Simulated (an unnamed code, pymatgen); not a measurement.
**An unknown phase: cell and symmetry from its lines**

The list is the powder pattern of one crystalline phase, taken with neutrons of λ = 1.5402 Å. Its formula is ZnSi3Pt. Its calculated density is 7.17 g/cm³.

Calculated pattern (pymatgen): kinematic powder neutron diffraction, constant wavelength, bound coherent scattering lengths of natural elements, Lorentz factor 1/(sin² θ cos θ), nuclear scattering alone, no thermal factor. Listed are lines of intensity 0.5 or more between 5° and 80°, the first 20.

```csv
2θ (°),I
16.475,18.8
24.508,21.7
32.824,24.4
33.303,2.6
34.127,52.1
36.938,100.0
47.103,79.3
47.459,60.9
48.427,64.2
50.236,9.4
50.913,6.8
53.802,10.5
58.905,3.9
59.438,40.2
61.911,2.5
65.340,13.5
68.817,44.1
69.864,73.3
69.934,11.5
71.319,5.5
```

Q: What are the crystal system, the lattice parameters and the possible space groups?

The lines index on tetragonal axes, where 1/d² = (h² + k²)/a² + l²/c². Least squares over the listed lines gives 1/a² = 0.067305 and 1/c² = 0.008653 Å⁻².

```
2θ (°)  1/d² obs  hkl  1/d² calc
16.475   0.03461  002    0.03461
24.508   0.07596  101    0.07596
32.824   0.13461  110    0.13461
33.303   0.13845  004    0.13846
34.127   0.14518  103    0.14519
36.938   0.16922  112    0.16922
47.103   0.26921  200    0.26922
47.459   0.27306  114    0.27306
48.427   0.28364  105    0.28364
50.236   0.30383  202    0.30383
50.913   0.31152  006    0.31152
53.802   0.34518  211    0.34518
58.905   0.40767  204    0.40767
59.438   0.41441  213    0.41440
61.911   0.44613  116    0.44613
65.340   0.49133  107    0.49132
68.817   0.53844  220    0.53844
69.864   0.55286  215    0.55286
69.934   0.55383  008    0.55382
71.319   0.57305  222    0.57305
```

Cell: a = 3.8546 Å, c = 10.7499 Å; volume 159.7 Å³.

All indices obey h+k+l=2n, so the lattice is body-centred (I). The space group sets no further condition on zones or rows. Absences alone leave I4, I-4, I4/m, I422, I4mm, I-4m2, I-42m and I4/mmm; intensities must choose among them.

Z = ρV/(1.6605 M) = 7.17 × 159.7/(1.6605 × 344.75) = 2.00, so Z = 2.

The pattern was computed from this structure, ZnSi₃Pt, I4mm (no. 107):

```csv
site,atom,x,y,z
2a,Pt,1/2,1/2,0.1213
2a,Zn,0,0,0.0358
4b,Si,1/2,0,0.2611
2a,Si,0,0,0.4014
```

A made-up structure: cell and coordinates come from a r2SCAN relaxation of a made-up starting structure.

Run times and hardware (ZnSi3Pt), all on 4 threads of Arm Neoverse V2, shared host:

| program | run | level | atoms | k-mesh | cutoff | wall time |
| --- | --- | --- | --- | --- | --- | --- |
| pymatgen | neutron powder pattern | – | – | – | – | 1.1 s |
| unnamed code | cell relaxation | r2SCAN | 5 | 10×10×10 | 500 eV | 2.1 min |

[Logs are printed without paths, hosts, clocks, repeated set-up lines and the standing remarks that a program may print on its own settings, such as how far it seeks lower states.]

[A formula made up here can match a known compound.]
